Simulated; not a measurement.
# What other settings do to the phonons of PbO (model cell, started as layered BN type), part 2 of 3

Wanted: the effect of changed and faulty phonon settings on PbO (model cell, started as layered BN type).

DFT PBEsol, scalar-relativistic, plane waves, PAW; PAW set soft_1.

So far. Step 2 (Modes at Γ): Before it was imposed, the acoustic sum rule was missed by 7.1e-5 eV/Å² and the charge sum rule by 0.058 e. The charge miss is large and points to the mesh or the basis. The lowest optical mode is imaginary, 205.0i cm⁻¹, so the energy falls along it.

The structure was built from a prototype and need not be the compound's stable phase.

## (3) Phonons on a q mesh

Stability and thermal properties need the whole zone. Linear response on a 3×3×2 q mesh gives force constants as far as a supercell of that size would, and the tensors from the zone-centre run are typed in so that the long-range dipole term is interpolated apart.

Contents of input.yaml:

```yaml
crystal:
  lattice:
    - [4.2392552545, 2.9652e-06, 0.0]
    - [-2.1196301952, 3.671301261, 0.0]
    - [0.0, 0.0, 5.2432298645]
  atoms:
    - { symbol: Pb, position: [0.3333333333, 0.6666666667, 0.25] }
    - { symbol: Pb, position: [0.6666666667, 0.3333333333, 0.75] }
    - { symbol: O, position: [0.6666666667, 0.3333333333, 0.25] }
    - { symbol: O, position: [0.3333333333, 0.6666666667, 0.75] }
kpoints:
  mp_grid: { grid: [9, 9, 4] }
hamiltonian:
  xc: pbesol
  pseudopotentials: { kind: paw, paw: { folder: soft_1 }, xc_functional: pbe }
scf:
  occupations: { method: fixed }
output:
  eigenvalues: true
phonons:
  method: dfpt
  qmesh: [3, 3, 2]
  temperatures: { t_max: 1000, t_step: 50 }
  qpath:
    path:
      - [[0.0, 0.0, 0.0], [0.5, 0.0, 0.0], [0.33333333, 0.33333333, 0.0], [0.0, 0.0, 0.0], [0.0, 0.0, 0.5], [0.5, 0.0, 0.5], [0.33333333, 0.33333333, 0.5], [0.0, 0.0, 0.5]]
      - [[0.5, 0.0, 0.5], [0.5, 0.0, 0.0]]
      - [[0.33333333, 0.33333333, 0.5], [0.33333333, 0.33333333, 0.0]]
    npoints: 10
  non_analytic_term:
    high_frequency_dielectric_tensor: [[8.2793, 0.0, 0.0], [0.0, 8.2793, 0.0], [0.0, 0.0, 10.6815]]
    born_effective_charges:
      - { species: Pb, tensor: [[2.4159, 0.0, 0.0], [0.0, 2.4159, 0.0], [0.0, 0.0, 3.5918]] }
      - { species: Pb, tensor: [[2.4159, 0.0, 0.0], [0.0, 2.4159, 0.0], [0.0, 0.0, 3.5918]] }
      - { species: O, tensor: [[-2.4159, 0.0, 0.0], [0.0, -2.4159, 0.0], [0.0, 0.0, -3.5918]] }
      - { species: O, tensor: [[-2.4159, 0.0, 0.0], [0.0, -2.4159, 0.0], [0.0, 0.0, -3.5918]] }
    source: "zone-centre run at this cell"
```

Run with:

```console
> dft run input.yaml --threads 4 --pin off --max-ram 10240MiB --backend cpu --events-out ev --progress --plain --runs-dir out
```

Numbers of over 12 decimals in the logs are rounded to 6 here.

The program printed:

```text
Warning: phonons: the dynamical matrix that this run interpolates holds no multipole term above the dipole-dipole one, and a site of this crystal is no centre of inversion, so its interpolated transverse optical and acoustic branches and sound speeds can stay off near Gamma, and the density of states and the thermodynamics with them. What a run solves at a wave vector of phonons.qpoints, Gamma apart, where the deck admits one, is free of this, and under fd what a larger phonons.supercell samples
[...]
Crystal: 4 atoms, lattice volume = 81.603 Å³
Basis set: ecut = 420 eV, 1595 PW (Γ), exchange–correlation on 60×60×72 points (8 copies of the dense FFT grid, shifted against one another)
Bands: 24, of which v1, the nominal top of the filled ones, is band 20 counted from 1 (19 counted from 0)
Symmetry: 24 space group operations
k-points: 36 of 324
[...]
SCF iter   1: F=—  HF=-24634.821533 eV  |F-HF|=—  |Δ(HF+E_count)|=         —  Δρ=3.20e-2  dr2=1.34e0  ethr=3.10e-3  ⟨swp⟩=5.0  Hψ=3271  notcnv=0  defer=59
[...]
SCF iter  11: F=-24634.543100 eV  HF=-24634.543100 eV  |F-HF|=0.00e0  |Δ(HF+E_count)|=  5.09e-11  Δρ=6.35e-8  dr2=3.15e-12  ethr=1.00e-12  ⟨swp⟩=8.3  Hψ=5152  notcnv=0
SCF 1 converged in 11 iterations: F = -24634.543100 eV  dr2 = 3.15e-12
[...]
NSCF: frozen V_eff on 36 k-points
[...]
DFPT response loops at q = (0, 0, 0) (fractional): preconditioner auto → Resta (q_TF=auto, 2.423 Å⁻¹)  ε∞=7.1 (no band partly filled); β = 1.00, the filter's whole step (`scf.mixing.beta` (0.50) is not read by the response loops at its default; to damp them type it under 1.00, their step now; it binds the ground state too); Broyden in place of MSR1
[...]
SCF converged after 11 iterations
Free energy (F): -24634.543100 eV
[...]
Internal energy: -24634.543100 eV  (E = F + TS)
E sigma→0 (E₀):  -24634.543100 eV
Fermi energy:    8.807462 eV
[...]
--- Band table (eV; the first three rows and the last of 36) ---
  k-point 0: bands = [... 16 lower, 5.2983, 6.1487, 6.1715, 6.1715, 12.6429, 12.9015, 12.9015, 13.5961]
  k-point 1: bands = [... 16 lower, 5.4514, 6.0766, 6.0766, 6.7762, 12.1418, 12.8075, 12.8075, 13.2931]
  k-point 2: bands = [... 16 lower, 5.7929, 5.7929, 7.2590, 7.2590, 11.9917, 11.9917, 12.8660, 12.8660]
  k-point 35: bands = [... 16 lower, 6.5083, 6.5083, 8.8075, 8.8075, 10.0044, 10.0044, 11.9808, 11.9808]
--- Phonons (Γ-DFPT): 4 representative perturbations + reference (Σ response iterations 15) ---
  ASR residual: 7.365e-5 → 0.000e0 eV/Å²; symmetrization residual: 3.809e-6 eV/Å²
  ASR residual per site (eV/Å²): 2.79e-5 2.79e-5 7.36e-5 7.36e-5
[...]
--- Phonons (arbitrary-q DFPT): 6 irreducible q on the 3×3×2 mesh ---
  q = [0.0000, 0.0000, 0.0000] (star 1, of the zone-centre solve; hermiticity 1.66e-6, symmetrization 1.22e-7): -205.03 -127.48 -0.00 -0.00 0.00 57.94 57.94 102.21 217.86 217.86 247.42 247.42
  q = [0.0000, 0.0000, -0.5000] (star 1, 4 solved perturbations in 318 linear systems a pass and spin channel, the states on 123 of 324 k-point pairs; hermiticity 5.22e-7, symmetrization 1.30e-7): 44.91 44.91 44.91 44.91 87.17 87.17 246.37 246.37 246.37 246.37 292.75 292.75
[...]
sum rule: each row above includes the acoustic sum rule's correction from the zone centre's row sums; it moved no ω² by more than (1.12 cm⁻¹)²
  mesh force constants: q→R imaginary residual 0.00e0; ASR residual 7.365e-5 → 0.000e0 eV/Å²; symmetrization residual 1.066e-14 eV/Å²
  interpolated dispersion: 94 rows × 12 modes
  density of states and harmonic sums: on the 18×18×12 q-mesh, interpolated from the force constants of a 3×3×2 supercell (with the dipole–dipole term of supplied tensors)
  largest difference from the sums on the solved wave vectors: F 4.68e-2 eV, S 5.81e-5 and C_V 1.47e-5 eV/K
  zero-point energy: 0.093944 eV/cell   skipped modes (ω ≤ 0): 468, of them read as no rigid motion or as one in doubt: 465 (1.812e0 modes/cell left out, lowest -205.03 cm⁻¹)   left out of the sums: 1.51e-1 of the cell's modes: C_V's classical limit lies that fraction below 3 k_B per atom; for a crystal, a wire or a layer, F and S can be off by more, and a phonons.interpolated_qmesh denser along its periods is the remedy for the sampling
```

Run time: 3.9 min. Hardware: 4 threads of Arm Neoverse V1, shared host; peak memory 1.4 GiB; 15 min of CPU time.

Numbers from this step:

| Quantity | Value |
| --- | --- |
| sum-rule residual before enforcement | 7.36e-5 eV/Å² |
| lowest frequency on the path | -205.0 cm⁻¹ |
| highest frequency on the path or at a solved wavevector | 356.3 cm⁻¹ |
| lowest mode on the q mesh (acoustic modes at Γ apart) | -205.0 cm⁻¹ |

Frequencies (cm⁻¹) solved at each irreducible wavevector; negative means imaginary. Frequencies by wavevector, by row:

```csv
q in reciprocal lattice units,star,mode 1,mode 2,mode 3,mode 4,mode 10,mode 11,mode 12
0 0 0,1,-205,-127.5,0,0,217.9,247.4,247.4
0 0 -0.5,1,44.9,44.9,44.9,44.9,246.4,292.8,292.8
0 0.3333 0,6,-190.3,-110.1,-58.6,29.1,172.2,276.8,313.6
0 0.3333 -0.5,6,37.9,37.9,47.7,47.7,232.6,342.3,342.3
0.3333 0.3333 0,2,-178.9,-147.9,-147.9,-94.3,107.7,314,314
0.3333 0.3333 -0.5,2,-116.6,-116.6,40.6,40.6,244.2,356.3,356.3
```

Symmetry leaves 6 wavevectors to solve. The lowest mode among them, the acoustic zeros apart, lies at Γ and is imaginary, 205.0i cm⁻¹, so the energy falls along it.

## (4) Test: a smaller cell

The change under test: a smaller cell. A smaller cell should stiffen most modes. Against the base run the input also has a 2×2×2 q mesh, its own field response in place of the typed tensors, a 10×10×4 k mesh and a cap on SCF iterations.

Contents of input.yaml:

```yaml
crystal:
  lattice:
    - [4.0272924918, 2.8169e-06, 0.0]
    - [-2.0136486855, 3.4877361979, 0.0]
    - [0.0, 0.0, 4.9810683713]
  atoms:
    - { symbol: Pb, position: [0.3333333333, 0.6666666667, 0.25] }
    - { symbol: Pb, position: [0.6666666667, 0.3333333333, 0.75] }
    - { symbol: O, position: [0.6666666667, 0.3333333333, 0.25] }
    - { symbol: O, position: [0.3333333333, 0.6666666667, 0.75] }
kpoints:
  mp_grid: { grid: [10, 10, 4] }
hamiltonian:
  xc: pbesol
  pseudopotentials: { kind: paw, paw: { folder: soft_1 }, xc_functional: pbe }
scf:
  occupations: { method: fixed }
  max_iter: 60
output:
  eigenvalues: true
phonons:
  method: dfpt
  dielectric: true
  rigid_motions: translations
  qmesh: [2, 2, 2]
  temperatures: { t_max: 1000, t_step: 50 }
  qpath:
    path:
      - [[0.0, 0.0, 0.0], [0.5, 0.0, 0.0], [0.33333333, 0.33333333, 0.0], [0.0, 0.0, 0.0], [0.0, 0.0, 0.5], [0.5, 0.0, 0.5], [0.33333333, 0.33333333, 0.5], [0.0, 0.0, 0.5]]
      - [[0.5, 0.0, 0.5], [0.5, 0.0, 0.0]]
      - [[0.33333333, 0.33333333, 0.5], [0.33333333, 0.33333333, 0.0]]
    npoints: 10
```

The program printed:

```text
[...]
Crystal: 4 atoms, lattice volume = 69.965 Å³
Basis set: ecut = 420 eV, 1385 PW (Γ), exchange–correlation on 54×54×72 points (8 copies of the dense FFT grid, shifted against one another)
Bands: 24, of which v1, the nominal top of the filled ones, is band 20 counted from 1 (19 counted from 0)
Symmetry: 24 space group operations
k-points: 117 of 400 (irreducible under 2 space group operations, time reversal used)
[...]
SCF iter   1: F=—  HF=-24634.330855 eV  |F-HF|=—  |Δ(HF+E_count)|=         —  Δρ=3.74e-2  dr2=1.49e0  ethr=3.10e-3  ⟨swp⟩=5.0  Hψ=10498  notcnv=0  defer=206
[...]
SCF iter  10: F=-24634.004053 eV  HF=-24634.004053 eV  |F-HF|=1.82e-11  |Δ(HF+E_count)|=  3.64e-10  Δρ=1.59e-7  dr2=1.51e-11  ethr=1.00e-12  ⟨swp⟩=10.7  Hψ=19838  notcnv=0
SCF 1 converged in 10 iterations: F = -24634.004053 eV  dr2 = 1.51e-11
[...]
Bands: 21, of which v1, the nominal top of the filled ones, is band 20 counted from 1 (19 counted from 0)
k-points: 168
[...]
Eigensolver: Dense (168 Hₖ)
SCF iter   1: F=—  HF=-24634.007275 eV  |F-HF|=—  |Δ(HF+E_count)|=         —  Δρ=6.95e-4  dr2=1.48e-4  ethr=1.00e-1
[...]
SCF iter   5: F=-24634.007238 eV  HF=-24634.007238 eV  |F-HF|=3.03e-8  |Δ(HF+E_count)|=   1.44e-7  Δρ=6.18e-6  dr2=5.39e-8  ethr=1.78e-9
SCF 1 converged in 5 iterations: F = -24634.007238 eV  dr2 = 5.39e-8
[...]
WARN: field response: inside a basis, on 12×12×8 points, no mesh in reach settles it: take ε∞, Z* and everything formed from them with what they may err, as stated (eps_inf_uncertainty, zstar_uncertainty_e), and compare with field_mesh: kpoints on a denser kpoints.mp_grid
[...]
SCF converged after 10 iterations
Free energy (F): -24634.004053 eV
[...]
Internal energy: -24634.004053 eV  (E = F + TS)
E sigma→0 (E₀):  -24634.004053 eV
Fermi energy:    11.445942 eV
[...]
--- Band table (eV; the first three rows and the last of 117) ---
  k-point 0: bands = [... 16 lower, 6.9482, 7.7621, 7.9512, 7.9512, 15.2896, 15.5886, 15.5886, 16.5519]
  k-point 1: bands = [... 16 lower, 7.6681, 7.8517, 7.8517, 8.6819, 14.7820, 15.4561, 15.4561, 16.1046]
  k-point 2: bands = [... 16 lower, 7.5346, 7.5346, 9.5545, 9.5545, 14.8251, 14.8251, 15.5200, 15.5200]
  k-point 116: bands = [... 16 lower, 6.9221, 7.7726, 10.1836, 10.5711, 13.1286, 13.6614, 15.2940, 16.0577]
[...]
ASR residual: 8.839e-5 → 0.000e0 eV/Å²; symmetrization residual: 1.456e-4 eV/Å²
  ASR residual per site (eV/Å²): 4.44e-5 4.44e-5 8.84e-5 8.84e-5
[...]
ε∞ (high-frequency dielectric tensor):
       10.336444     0.000000     0.000000
        0.000000    10.336444     0.000000
        0.000000     0.000000    14.065762
[...]
Born effective charges Z* (e; rows j = field, columns β = displacement):
    site 0:
         2.35894    0.00000    0.00000
         0.00000    2.35894    0.00000
         0.00000    0.00000    3.75658
    site 1:
         2.35894    0.00000    0.00000
         0.00000    2.35894    0.00000
         0.00000    0.00000    3.75658
    site 2:
        -2.35894   -0.00000    0.00000
        -0.00000   -2.35894    0.00000
         0.00000    0.00000   -3.75658
    site 3:
        -2.35894   -0.00000    0.00000
        -0.00000   -2.35894    0.00000
         0.00000    0.00000   -3.75658
  Z* charge neutrality: 6.535e-2 e pre-enforcement
[...]
optical modes at Γ without the LO–TO term, one row a degenerate level:
      ω (cm⁻¹)  modes    IR ((D/Å)²/amu)
       -216.47      1             0.0000
         26.04      2             0.0000
         88.03      1            43.8417
        128.71      1             0.0000
        312.94      2             0.0000
        339.72      2            34.5753
  optical modes at Γ + LO–TO along q̂ = [1.0000, 0.0000, 0.0000]:
      ω (cm⁻¹)  modes    IR ((D/Å)²/amu)
       -216.47      1             0.0000
         26.04      2             0.0000
         88.03      1            43.8417
        128.71      1             0.0000
        312.94      2             0.0000
        339.72      1            17.2877
        407.91      1            17.2877
  optical modes at Γ + LO–TO along q̂ = [0.0000, 1.0000, 0.0000]:
      ω (cm⁻¹)  modes    IR ((D/Å)²/amu)
       -216.47      1             0.0000
         26.04      2             0.0000
         88.03      1            43.8417
        128.71      1             0.0000
        312.94      2             0.0000
        339.72      1            17.2877
        407.91      1            17.2877
  optical modes at Γ + LO–TO along q̂ = [0.0000, 0.0000, 1.0000]:
      ω (cm⁻¹)  modes    IR ((D/Å)²/amu)
       -216.47      1             0.0000
         26.04      2             0.0000
        128.71      1             0.0000
        312.94      2             0.0000
        320.57      1            43.8417
        339.72      2            34.5753
--- Phonons (arbitrary-q DFPT): 4 irreducible q on the 2×2×2 mesh ---
[...]
interpolated dispersion: 94 rows × 12 modes
[...]
```

Run time: 3.5 min. Hardware: 4 threads; peak memory 1.3 GiB.

The run finished. A setting was moved off its sound value on purpose, so it serves as a test and not as the result.

The fault put into the input: a cell 5 % too short on each side.

## (5) Test: a typed displacement of 0.08 Å

The change under test: a typed displacement of 0.08 Å. A short step drowns in force noise and a long one picks up anharmonic terms. Against the base run the input also has finite displacements, to which this key belongs, in place of linear response, in the unit cell and no typed dielectric and Born tensors.

Contents of input.yaml:

```yaml
crystal:
  lattice:
    - [4.2392552545, 2.9652e-06, 0.0]
    - [-2.1196301952, 3.671301261, 0.0]
    - [0.0, 0.0, 5.2432298645]
  atoms:
    - { symbol: Pb, position: [0.3333333333, 0.6666666667, 0.25] }
    - { symbol: Pb, position: [0.6666666667, 0.3333333333, 0.75] }
    - { symbol: O, position: [0.6666666667, 0.3333333333, 0.25] }
    - { symbol: O, position: [0.3333333333, 0.6666666667, 0.75] }
kpoints:
  mp_grid: { grid: [9, 9, 4] }
hamiltonian:
  xc: pbesol
  pseudopotentials: { kind: paw, paw: { folder: soft_1 }, xc_functional: pbe }
scf:
  occupations: { method: fixed }
output:
  eigenvalues: true
phonons:
  method: fd
  supercell: [1, 1, 1]
  amplitude: 0.08
```

The program printed:

```text
[...]
Crystal: 4 atoms, lattice volume = 81.603 Å³
Basis set: ecut = 420 eV, 1595 PW (Γ), exchange–correlation on 60×60×72 points (8 copies of the dense FFT grid, shifted against one another)
Bands: 24, of which v1, the nominal top of the filled ones, is band 20 counted from 1 (19 counted from 0)
Symmetry: 24 space group operations
k-points: 36 of 324
[...]
SCF iter   1: F=—  HF=-24634.821586 eV  |F-HF|=—  |Δ(HF+E_count)|=         —  Δρ=3.20e-2  dr2=1.34e0  ethr=3.10e-3  ⟨swp⟩=5.0  Hψ=3271  notcnv=0  defer=59
[...]
SCF iter   9: F=-24634.543100 eV  HF=-24634.543100 eV  |F-HF|=8.11e-10  |Δ(HF+E_count)|=   2.50e-8  Δρ=1.06e-6  dr2=8.74e-10  ethr=2.50e-12  ⟨swp⟩=7.9  Hψ=4720  notcnv=0
SCF 1 converged in 9 iterations: F = -24634.543100 eV  dr2 = 8.74e-10
[...]
Symmetry: 1 space group operations
k-points: 163 of 324 (time reversal used)
[...]
iter 1 solved again at ethr=4.35e-6 eV; its pass at ethr=3.10e-3 eV (dr2=1.74e-3 eV) is discarded
[...]
SCF iter  10: F=-24634.530191 eV  HF=-24634.530191 eV  |F-HF|=2.91e-11  |Δ(HF+E_count)|=  3.82e-10  Δρ=1.38e-7  dr2=2.12e-11  ethr=1.00e-12  ⟨swp⟩=5.0  Hψ=15527  notcnv=0
SCF 2 converged in 10 iterations: F = -24634.530191 eV  dr2 = 2.12e-11
[...]
SCF iter  10: F=-24634.538508 eV  HF=-24634.538508 eV  |F-HF|=2.18e-11  |Δ(HF+E_count)|=  4.18e-10  Δρ=1.44e-7  dr2=2.26e-11  ethr=1.00e-12  ⟨swp⟩=5.1  Hψ=15660  notcnv=0
SCF 3 converged in 10 iterations: F = -24634.538508 eV  dr2 = 2.26e-11
the harmonic batch is solved at displacements of 0.04 Å and a dr2 threshold of 1.0e-9 eV too, to whose constants those of the typed 0.08 Å and 1.0e-9 eV are held (scf.occupations.method, Limitations)
SCF iter   1: F=—  HF=-24634.821586 eV  |F-HF|=—  |Δ(HF+E_count)|=         —  Δρ=3.20e-2  dr2=1.34e0  ethr=3.10e-3  ⟨swp⟩=5.0  Hψ=3271  notcnv=0  defer=59
[...]
SCF iter   9: F=-24634.543100 eV  HF=-24634.543100 eV  |F-HF|=8.11e-10  |Δ(HF+E_count)|=   2.50e-8  Δρ=1.06e-6  dr2=8.74e-10  ethr=2.50e-12  ⟨swp⟩=7.9  Hψ=4720  notcnv=0
SCF 4 converged in 9 iterations: F = -24634.543100 eV  dr2 = 8.74e-10
[...]
SCF iter   9: F=-24634.539881 eV  HF=-24634.539881 eV  |F-HF|=7.28e-11  |Δ(HF+E_count)|=   1.15e-9  Δρ=1.99e-7  dr2=5.66e-11  ethr=1.00e-12  ⟨swp⟩=3.0  Hψ=16304  notcnv=0
SCF 5 converged in 9 iterations: F = -24634.539881 eV  dr2 = 5.66e-11
[...]
SCF iter   9: F=-24634.541962 eV  HF=-24634.541962 eV  |F-HF|=8.73e-11  |Δ(HF+E_count)|=   2.38e-9  Δρ=2.40e-7  dr2=4.75e-11  ethr=1.00e-12  ⟨swp⟩=3.9  Hψ=16738  notcnv=0
SCF 6 converged in 9 iterations: F = -24634.541962 eV  dr2 = 4.75e-11
WARN: the harmonic batch is taken at displacements of 0.04 Å and a dr2 threshold of 1.0e-9 eV from here on, in place of the typed 0.08 Å and 1.0e-9 eV, a step that its levels, its solves or its constants may not bear out (scf.occupations.method, Limitations); of what is allowed (1 % of a squared frequency or a pattern's product, and what the solves leave) the two part by 2.24
[...]
SCF iter   1: F=—  HF=-24634.821586 eV  |F-HF|=—  |Δ(HF+E_count)|=         —  Δρ=3.20e-2  dr2=1.34e0  ethr=3.10e-3  ⟨swp⟩=5.0  Hψ=3271  notcnv=0  defer=59
[...]
SCF iter   9: F=-24634.543100 eV  HF=-24634.543100 eV  |F-HF|=8.11e-10  |Δ(HF+E_count)|=   2.50e-8  Δρ=1.06e-6  dr2=8.74e-10  ethr=2.50e-12  ⟨swp⟩=7.9  Hψ=4720  notcnv=0
SCF 7 converged in 9 iterations: F = -24634.543100 eV  dr2 = 8.74e-10
[...]
SCF iter   9: F=-24634.542295 eV  HF=-24634.542295 eV  |F-HF|=1.09e-11  |Δ(HF+E_count)|=  1.31e-10  Δρ=8.84e-8  dr2=8.72e-12  ethr=1.00e-12  ⟨swp⟩=5.0  Hψ=14699  notcnv=0
SCF 8 converged in 9 iterations: F = -24634.542295 eV  dr2 = 8.72e-12
[...]
SCF iter   9: F=-24634.542816 eV  HF=-24634.542816 eV  |F-HF|=2.91e-11  |Δ(HF+E_count)|=  7.24e-10  Δρ=1.43e-7  dr2=1.72e-11  ethr=1.00e-12  ⟨swp⟩=5.1  Hψ=15623  notcnv=0
SCF 9 converged in 9 iterations: F = -24634.542816 eV  dr2 = 1.72e-11
the harmonic batch is taken at displacements of 0.02 Å and a dr2 threshold of 1.0e-9 eV from here on, in place of 0.04 Å and 1.0e-9 eV, a step that its levels, its solves or its constants may not bear out (scf.occupations.method, Limitations); of what is allowed (1 % of a squared frequency or a pattern's product, and what the solves leave) the two part by 0.54
SCF converged after 9 iterations
Free energy (F): -24634.543100 eV
[...]
Internal energy: -24634.543100 eV  (E = F + TS)
E sigma→0 (E₀):  -24634.543100 eV
Fermi energy:    8.807468 eV
[...]
--- Band table (eV; the first three rows and the last of 36) ---
  k-point 0: bands = [... 16 lower, 5.2983, 6.1487, 6.1715, 6.1715, 12.6429, 12.9015, 12.9015, 13.5961]
  k-point 1: bands = [... 16 lower, 5.4514, 6.0767, 6.0767, 6.7762, 12.1419, 12.8075, 12.8075, 13.2931]
  k-point 2: bands = [... 16 lower, 5.7929, 5.7929, 7.2590, 7.2590, 11.9917, 11.9917, 12.8660, 12.8660]
  k-point 35: bands = [... 16 lower, 6.5083, 6.5083, 8.8075, 8.8075, 10.0044, 10.0044, 11.9808, 11.9808]
--- Phonons: 2 displaced members + reference (amplitude 0.02 Å, Σ member SCF iterations 18) ---
  symmetry images taken by strict's conditions (phonons.symmetry_images: auto; settled by no image being taken that strict refuses)
  ASR residual: 2.442e-4 → 0.000e0 eV/Å²; symmetrization residual: 3.798e-4 eV/Å²
  largest component of a force at the reference: 5.2e-16 eV/Å
  ASR residual per site (eV/Å²): 2.44e-4 2.44e-4 1.75e-4 1.75e-4
[...]
```

Wall time 53 s (4 threads); peak memory 0.63 GiB.

This step gave:

* sum-rule residual before enforcement: 2.44e-4 eV/Å²
* highest optical mode at the zone centre (no LO-TO term): 247.5 cm⁻¹
* lowest optical zone-centre mode: -204.9 cm⁻¹

Without the LO-TO term. Patterns of degenerate modes are one choice out of their space. Modes at Γ, with each element's share of the kinetic energy (negative means imaginary):

```csv
mode,frequency (cm⁻¹),symmetry,Pb %,O %
1,-204.9,B1g,3,97
2,-127.3,A2u,7,93
3,0.0,acoustic,93,7
4,0.0,acoustic,93,7
5,0.0,acoustic,93,7
6,58.0,E2g,90,10
7,58.0,E2g,90,10
8,102.2,B1g,97,3
9,217.9,E2g,10,90
10,217.9,E2g,10,90
11,247.5,E1u,7,93
12,247.5,E1u,7,93
```

With finite displacements and a typed displacement of 0.08 Å in place of linear response, the modes at Γ move by up to 0.1 cm⁻¹. The program judged the typed step too long and went on with 0.02 Å, as its log says.

[end of part 2 of 3]

[Logs are printed without paths, hosts, clocks, repeated set-up lines and the standing remarks that a program may print on its own settings, such as how far it seeks lower states.]

[Hosts, paths, dates, database ids (printed as entryN), source tags and the programs' standing remarks are cut or masked in the printed files.]
